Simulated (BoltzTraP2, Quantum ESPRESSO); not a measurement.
## Band extrema and thermoelectric coefficients of SnO2 (invented, CdI2 type)

How do electrons and holes move in SnO2 (invented, CdI2 type)? Find the band edges, their curvature and the transport coefficients against doping.

Method: DFT LDA, scalar-relativistic, plane waves, PseudoDojo norm-conserving pseudopotentials, in Quantum ESPRESSO 7.5.

## 1. Starting point

Symmetry: P-3m1, No. 164, trigonal system. Conventional cell: a = 3.323 Å, b = 3.323 Å, c = 5.614 Å, α = 90.00°, β = 90.00°, γ = 120.00°. Nearest to Sn lie 6 O at 2.35 Å. Nearest to O lie 3 Sn at 2.35 Å. Farther neighbours and most contacts between anions are not listed.

## 2. A first look on a coarse mesh

A cheap first run: it tells metal from semiconductor and sets the mesh and the occupations of what follows.

probe.in

```
 &control
    calculation='scf',
    prefix='x',
    outdir='./tmp',
    pseudo_dir='./pseudo',
    tprnfor=.true.,
    tstress=.true.,
    verbosity='high',
 /
 &system
    ibrav=0,
    nat=3,
    ntyp=2,
    ecutwfc=84.0,
    occupations='smearing',
    smearing='gaussian',
    degauss=0.01,
 /
 &electrons
    conv_thr=1.0d-07,
    mixing_beta=0.7,
    electron_maxstep=100,
 /
ATOMIC_SPECIES
 Sn    118.7100  Sn.upf
 O      15.9990  O.upf
CELL_PARAMETERS angstrom
     3.323400575    0.000000000    0.000000000
    -1.661700287    2.878149325    0.000000000
     0.000000000    0.000000000    5.613550000
ATOMIC_POSITIONS crystal
 Sn     0.000000000   0.000000000   0.000000000
 O      0.333333333   0.666666667   0.241696000
 O      0.666666667   0.333333333   0.758304000
K_POINTS automatic
 6 6 4 0 0 0
```

Command:

```bash
OMP_NUM_THREADS=1 mpirun -n 4 pw.x -nk 4 -in probe.in > probe.out
```

The program printed:

```text
Program PWSCF v.7.5

     This program is part of the open-source Quantum ESPRESSO suite
     for quantum simulation of materials; please cite
         "P. Giannozzi et al., J. Phys.:Condens. Matter 21 395502 (2009);
         "P. Giannozzi et al., J. Phys.:Condens. Matter 29 465901 (2017);
         "P. Giannozzi et al., J. Chem. Phys. 152 154105 (2020);
     in publications or presentations arising from this work. More details at

     Message from routine setup:
     using ibrav=0 with symmetry is DISCOURAGED, use correct ibrav instead

     G-vector sticks info
     --------------------
     sticks:   dense  smooth     PW     G-vecs:    dense   smooth      PW
     Sum         913     913    265                37693    37693    5889

     Using Slab Decomposition

     bravais-lattice index     =            0
     lattice parameter (alat)  =       6.2803  a.u.
     unit-cell volume          =     362.3516 (a.u.)^3
     number of atoms/cell      =            3
     number of atomic types    =            2
     number of electrons       =        26.00
     number of Kohn-Sham states=           17
     kinetic-energy cutoff     =      84.0000  Ry
     charge density cutoff     =     336.0000  Ry
     scf convergence threshold =      1.0E-07
     mixing beta               =       0.7000
     number of iterations used =            8  plain     mixing
     Exchange-correlation= SLA  PW   NOGX NOGC
                           (   1   4   0   0   0   0   0)

     celldm(1)=   6.280317  celldm(2)=   0.000000  celldm(3)=   0.000000
     celldm(4)=   0.000000  celldm(5)=   0.000000  celldm(6)=   0.000000

     crystal axes: (cart. coord. in units of alat)
               a(1) = (   1.000000   0.000000   0.000000 )
               a(2) = (  -0.500000   0.866025   0.000000 )
               a(3) = (   0.000000   0.000000   1.689098 )

     reciprocal axes: (cart. coord. in units 2 pi/alat)
               b(1) = (  1.000000  0.577350 -0.000000 )
               b(2) = (  0.000000  1.154701  0.000000 )
               b(3) = (  0.000000 -0.000000  0.592032 )

     PseudoPot. # 1 for Sn read from file:
     ./pseudo/Sn.upf
     Pseudo is Norm-conserving + core correction, Zval = 14.0
     Using radial grid of 1608 points,  6 beta functions with:
                l(1) =   0
                l(2) =   0
                l(3) =   1
                l(4) =   1
                l(5) =   2
                l(6) =   2

     PseudoPot. # 2 for O  read from file:
     ./pseudo/O.upf
     Pseudo is Norm-conserving + core correction, Zval =  6.0
     Using radial grid of  926 points,  5 beta functions with:
                l(1) =   0
                l(2) =   0
                l(3) =   1
                l(4) =   1
                l(5) =   2

     atomic species   valence    mass     pseudopotential
     Sn               14.00   118.71000     Sn( 1.00)
     O                 6.00    15.99900     O ( 1.00)

     12 Sym. Ops., with inversion, found

                                    s                        frac. trans.

      isym =  1     identity

 cryst.   s( 1) = (     1          0          0      )
                  (     0          1          0      )
                  (     0          0          1      )

 cart.    s( 1) = (  1.0000000  0.0000000  0.0000000 )
                  (  0.0000000  1.0000000  0.0000000 )
                  (  0.0000000  0.0000000  1.0000000 )

      isym =  2     180 deg rotation - cart. axis [1,0,0]

 cryst.   s( 2) = (     1          0          0      )
                  (    -1         -1          0      )
                  (     0          0         -1      )

 cart.    s( 2) = (  1.0000000 -0.0000000  0.0000000 )
                  (  0.0000000 -1.0000000  0.0000000 )
                  (  0.0000000  0.0000000 -1.0000000 )

      isym =  3     120 deg rotation - cryst. axis [0,0,1]

 cryst.   s( 3) = (     0          1          0      )
                  (    -1         -1          0      )
                  (     0          0          1      )

 cart.    s( 3) = ( -0.5000000 -0.8660254  0.0000000 )
                  (  0.8660254 -0.5000000  0.0000000 )
                  (  0.0000000  0.0000000  1.0000000 )

      isym =  4     120 deg rotation - cryst. axis [0,0,-1]

 cryst.   s( 4) = (    -1         -1          0      )
                  (     1          0          0      )
                  (     0          0          1      )

 cart.    s( 4) = ( -0.5000000  0.8660254  0.0000000 )
                  ( -0.8660254 -0.5000000  0.0000000 )
                  (  0.0000000  0.0000000  1.0000000 )

      isym =  5     180 deg rotation - cryst. axis [0,1,0]

 cryst.   s( 5) = (    -1         -1          0      )
[...]
cart.    s( 5) = ( -0.5000000 -0.8660254  0.0000000 )
[...]
isym =  6     180 deg rotation - cryst. axis [1,1,0]

 cryst.   s( 6) = (     0          1          0      )
[...]
cart.    s( 6) = ( -0.5000000  0.8660254  0.0000000 )
[...]
isym =  7     inversion

 cryst.   s( 7) = (    -1          0          0      )
[...]
cart.    s( 7) = ( -1.0000000 -0.0000000  0.0000000 )
[...]
isym =  8     inv. 180 deg rotation - cart. axis [1,0,0]

 cryst.   s( 8) = (    -1          0          0      )
[...]
cart.    s( 8) = ( -1.0000000  0.0000000  0.0000000 )
[...]
isym =  9     inv. 120 deg rotation - cryst. axis [0,0,1]

 cryst.   s( 9) = (     0         -1          0      )
[...]
cart.    s( 9) = (  0.5000000  0.8660254  0.0000000 )
[...]
isym = 10     inv. 120 deg rotation - cryst. axis [0,0,-1]

 cryst.   s(10) = (     1          1          0      )
[...]
cart.    s(10) = (  0.5000000 -0.8660254  0.0000000 )
[...]
isym = 11     inv. 180 deg rotation - cryst. axis [0,1,0]

 cryst.   s(11) = (     1          1          0      )
                  (     0         -1          0      )
                  (     0          0          1      )

 cart.    s(11) = (  0.5000000  0.8660254  0.0000000 )
                  (  0.8660254 -0.5000000  0.0000000 )
                  (  0.0000000  0.0000000  1.0000000 )

      isym = 12     inv. 180 deg rotation - cryst. axis [1,1,0]

 cryst.   s(12) = (     0         -1          0      )
                  (    -1          0          0      )
                  (     0          0          1      )

 cart.    s(12) = (  0.5000000 -0.8660254  0.0000000 )
[...]
occupation numbers
[...]
k = 0.0000-0.5774 0.0000 (  4722 PWs)   bands (ev):

[...]
occupation numbers
[...]
k = 0.0000-0.5774 0.1480 (  4726 PWs)   bands (ev):

[...]
occupation numbers
[...]
k = 0.0000-0.5774-0.2960 (  4716 PWs)   bands (ev):

[...]
occupation numbers
[...]
k = 0.1667 0.2887 0.0000 (  4727 PWs)   bands (ev):

[...]
occupation numbers
[...]
k = 0.1667 0.2887 0.1480 (  4706 PWs)   bands (ev):

[...]
occupation numbers
[...]
k = 0.1667 0.2887-0.2960 (  4708 PWs)   bands (ev):

[...]
occupation numbers
[...]
k = 0.1667 0.4811 0.0000 (  4708 PWs)   bands (ev):

[...]
occupation numbers
[...]
k = 0.1667 0.4811 0.1480 (  4714 PWs)   bands (ev):

[...]
occupation numbers
[...]
k = 0.1667 0.4811-0.2960 (  4704 PWs)   bands (ev):

[...]
occupation numbers
[...]
k = 0.3333 0.5774 0.0000 (  4731 PWs)   bands (ev):

[...]
occupation numbers
[...]
k = 0.3333 0.5774 0.1480 (  4713 PWs)   bands (ev):

[...]
occupation numbers
[...]
k = 0.3333 0.5774-0.2960 (  4692 PWs)   bands (ev):

[...]
11.9448

     occupation numbers
[...]
0.0000

          k = 0.0000 0.1925-0.1480 (  4697 PWs)   bands (ev):

[...]
12.7051

     occupation numbers
[...]
0.0000

          k = 0.0000 0.3849-0.1480 (  4729 PWs)   bands (ev):

   -16.8823 -16.6945 -16.6149 -16.5947 -16.5852 -12.3949 -11.6611  -2.0873
     0.3939   1.8355   1.9809   2.9759   2.9966   6.0769   8.5693  10.9118
    12.3261

     occupation numbers
     1.0000   1.0000   1.0000   1.0000   1.0000   1.0000   1.0000   1.0000
     1.0000   1.0000   1.0000   1.0000   1.0000   0.0000   0.0000   0.0000
     0.0000

          k =-0.1667 0.4811-0.1480 (  4714 PWs)   bands (ev):

   -16.8791 -16.6926 -16.6559 -16.6104 -16.5560 -12.0781 -11.5816  -2.0560
     0.1810   1.2438   1.6748   2.6715   2.9763   6.2703   8.6758  10.8085
    11.6642

     occupation numbers
     1.0000   1.0000   1.0000   1.0000   1.0000   1.0000   1.0000   1.0000
     1.0000   1.0000   1.0000   1.0000   1.0000   0.0000   0.0000   0.0000
     0.0000

     the Fermi energy is     3.7224 ev

!    total energy              =    -223.03796602 Ry
     estimated scf accuracy    <          9.4E-09 Ry
     smearing contrib. (-TS)   =      -0.00000000 Ry
     internal energy E=F+TS    =    -223.03796602 Ry

     The total energy is F=E-TS. E is the sum of the following terms:
     one-electron contribution =    -110.09520309 Ry
     hartree contribution      =      69.27347960 Ry
     xc contribution           =     -59.39861063 Ry
     ewald contribution        =    -122.81763190 Ry

     convergence has been achieved in   8 iterations

     Forces acting on atoms (cartesian axes, Ry/au):

     atom    1 type  1   force =     0.00000000    0.00000000    0.00000000
     atom    2 type  2   force =    -0.00000000   -0.00000000   -0.15281449
     atom    3 type  2   force =     0.00000000    0.00000000    0.15281449
     The non-local contrib.  to forces
     atom    1 type  1   force =     0.00000000    0.00000000    0.00000000
     atom    2 type  2   force =     0.00000000   -0.00000000   -1.08995208
     atom    3 type  2   force =     0.00000000   -0.00000000    1.08995208
     The ionic contribution  to forces
     atom    1 type  1   force =     0.00000000   -0.00000000   -0.00000000
     atom    2 type  2   force =     0.00000001   -0.00000000   12.38661855
     atom    3 type  2   force =    -0.00000001    0.00000000  -12.38661855
     The local contribution  to forces
     atom    1 type  1   force =     0.00000000    0.00000000    0.00000000
     atom    2 type  2   force =     0.00000010   -0.00000006  -11.48495912
     atom    3 type  2   force =    -0.00000010    0.00000006   11.48495912
     The core correction contribution to forces
     atom    1 type  1   force =     0.00000000   -0.00000000    0.00000000
     atom    2 type  2   force =    -0.00000000    0.00000000    0.03545226
     atom    3 type  2   force =     0.00000000   -0.00000000   -0.03545226
     The Hubbard contrib.    to forces
     atom    1 type  1   force =     0.00000000    0.00000000    0.00000000
     atom    2 type  2   force =     0.00000000    0.00000000    0.00000000
     atom    3 type  2   force =     0.00000000    0.00000000    0.00000000
     The SCF correction term to forces
     atom    1 type  1   force =    -0.00000000   -0.00000000    0.00000000
     atom    2 type  2   force =    -0.00000000    0.00000000    0.00002590
     atom    3 type  2   force =     0.00000000   -0.00000000   -0.00002590

     Total force =     0.216112     Total SCF correction =     0.000037

     Computing stress (Cartesian axis) and pressure

          total   stress  (Ry/bohr**3)                   (kbar)     P=     -248.48
  -0.00140822   0.00000000   0.00000000         -207.16        0.00        0.00
   0.00000000  -0.00140822   0.00000000            0.00     -207.16        0.00
   0.00000000   0.00000000  -0.00225094            0.00        0.00     -331.13

     kinetic stress (kbar)  36976.08     -0.00      0.00
                               -0.00  36976.08      0.00
                                0.00      0.00  37103.06

     local   stress (kbar) -21941.07      0.00     -0.00
                                0.00 -21941.07      0.00
                               -0.00      0.00  25500.55

     nonloc. stress (kbar) -18457.51      0.00      0.00
                                0.00 -18457.51      0.00
                                0.00      0.00 -18504.17

     hartree stress (kbar)  16091.57      0.00      0.00
                                0.00  16091.57     -0.00
                                0.00     -0.00  -4059.97

     exc-cor stress (kbar)   6630.52      0.00      0.00
                                0.00   6630.52      0.00
                                0.00      0.00   6630.52

     corecor stress (kbar) -12051.25     -0.00     -0.00
                               -0.00 -12051.25      0.00
                               -0.00      0.00 -12051.46

     ewald   stress (kbar)  -7455.51     -0.00      0.00
                               -0.00  -7455.51     -0.00
                                0.00     -0.00 -34949.66

     hubbard stress (kbar)      0.00      0.00      0.00
                                0.00      0.00      0.00
                                0.00      0.00      0.00

     DFT-D   stress (kbar)      0.00      0.00      0.00
[...]
XDM     stress (kbar)      0.00      0.00      0.00
[...]
dft-nl  stress (kbar)      0.00      0.00      0.00
                                0.00      0.00      0.00
                                0.00      0.00      0.00

     TS-vdW  stress (kbar)      0.00      0.00      0.00
                                0.00      0.00      0.00
                                0.00      0.00      0.00

     MDB     stress (kbar)      0.00      0.00      0.00
                                0.00      0.00      0.00
                                0.00      0.00      0.00

     3D-RISM stress (kbar)      0.00      0.00      0.00
                                0.00      0.00      0.00
                                0.00      0.00      0.00

     Writing all to output data dir ./tmp/x.save/ :
     XML data file, charge density, pseudopotentials, collected wavefunctions

   JOB DONE.
```

Wall time 6.7 s (4 MPI ranks of Arm Neoverse V1, shared host); peak memory 0.08 GiB; 27 s of CPU time.

A gap read on the k-mesh alone can miss the band edges.

This step gave:

```
free energy                  : -3034.5861 eV
energy per atom              : -1011.5287 eV
volume per atom              : 17.90 Å³
pressure                     : -24.85 GPa
gap on the ground-state mesh : 1.287 eV
```

Force by atom:

```
atom  x (eV/Å)  y (eV/Å)  z (eV/Å)  size
 Sn1      0.00      0.00      0.00  0.00
  O2      0.00      0.00     -3.93  3.93
  O3      0.00      0.00      3.93  3.93
```

The cell starts stretched (-24.8 GPa), and the mesh shows a gap of 1.29 eV.

[end of part 1 of 7]

[Launcher and loader lines and one remark on files are left out of these logs.]

[Logs are printed without paths, hosts, clocks, repeated set-up lines and the standing remarks that a program may print on its own settings, such as how far it seeks lower states.]

[Hosts, paths, dates, database ids (printed as entryN), source tags and the programs' standing remarks are cut or masked in the printed files.]
